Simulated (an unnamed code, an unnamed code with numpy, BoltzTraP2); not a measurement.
```cif
data_natlcl2
_symmetry_space_group_name_H-M 'R-3m:H'
_symmetry_Int_Tables_number 166
_cell_length_a 4.2660
_cell_length_b 4.2660
_cell_length_c 21.7808
_cell_angle_alpha 90.000
_cell_angle_beta 90.000
_cell_angle_gamma 120.000
_cell_volume 343.28
loop_
_atom_site_label
_atom_site_type_symbol
_atom_site_symmetry_multiplicity
_atom_site_Wyckoff_symbol
_atom_site_fract_x
_atom_site_fract_y
_atom_site_fract_z
_atom_site_occupancy
Na1 Na 3 a 0.00000 0.00000 0.00000 1
Tl1 Tl 3 b 0.66667 0.33333 0.83333 1
Cl1 Cl 6 c 0.33333 0.66667 0.92891 1
_calc_subject 'What limits the mobility in NaTlCl2 (invented, alpha-NaFeO2 type)'
_calc_method 'DFT PBE, scalar-relativistic, plane waves, PAW'
_calc_program 'unnamed code and the unnamed code with numpy post-processing'
_calc_settings_of_one_run 'cutoff 420 eV, 6×6×6 k-mesh, fixed occupations'
_calc_cost '3 runs, 3.1 min in all on 2 threads of Intel Xeon Platinum 8259CL at 2.50GHz (Skylake/Cascade Lake), shared host (the runs of this entry)'
_calc_notes 'The structure was built from a prototype and need not be the compound’s stable phase. The continuum model cannot tell whether a carrier traps itself on a few atoms, as holes do in many halides and oxides. These are closed-form models on parabolic, isotropic bands, good for trends. They leave out intervalley, optical deformation and piezoelectric scattering, so where polar coupling is weak the mobilities can be several times too high, for holes up to ten times. Semilocal functionals usually give gaps that are too small, and light masses that are too light along with them. Spin–orbit coupling is left out, which can shift and split bands of the heavier elements. The structure was built on a prototype and is not known to exist; its stability against other structures was not tested.'
_calc_electron_polaron 'α = 4.59, binding 115 meV, Hellwarth mobility (polar modes) 5.03 cm²/Vs at 300 K'
_calc_hole_polaron 'α = 6.35, binding 168 meV, Hellwarth mobility (polar modes) 1.62 cm²/Vs at 300 K'
_calc_electron_hydrogenic_level '47.4 meV, effective-mass donor or acceptor, conductivity mass and static constant'
_calc_electron_bohr_radius '11 Å'
```

[Launcher and loader lines and one remark on files are left out of these logs.]

[Logs are printed without paths, hosts, clocks, repeated set-up lines and the standing remarks that a program may print on its own settings, such as how far it seeks lower states.]

[Hosts, paths, dates, database ids (printed as entryN), source tags and the programs' standing remarks are cut or masked in the printed files.]
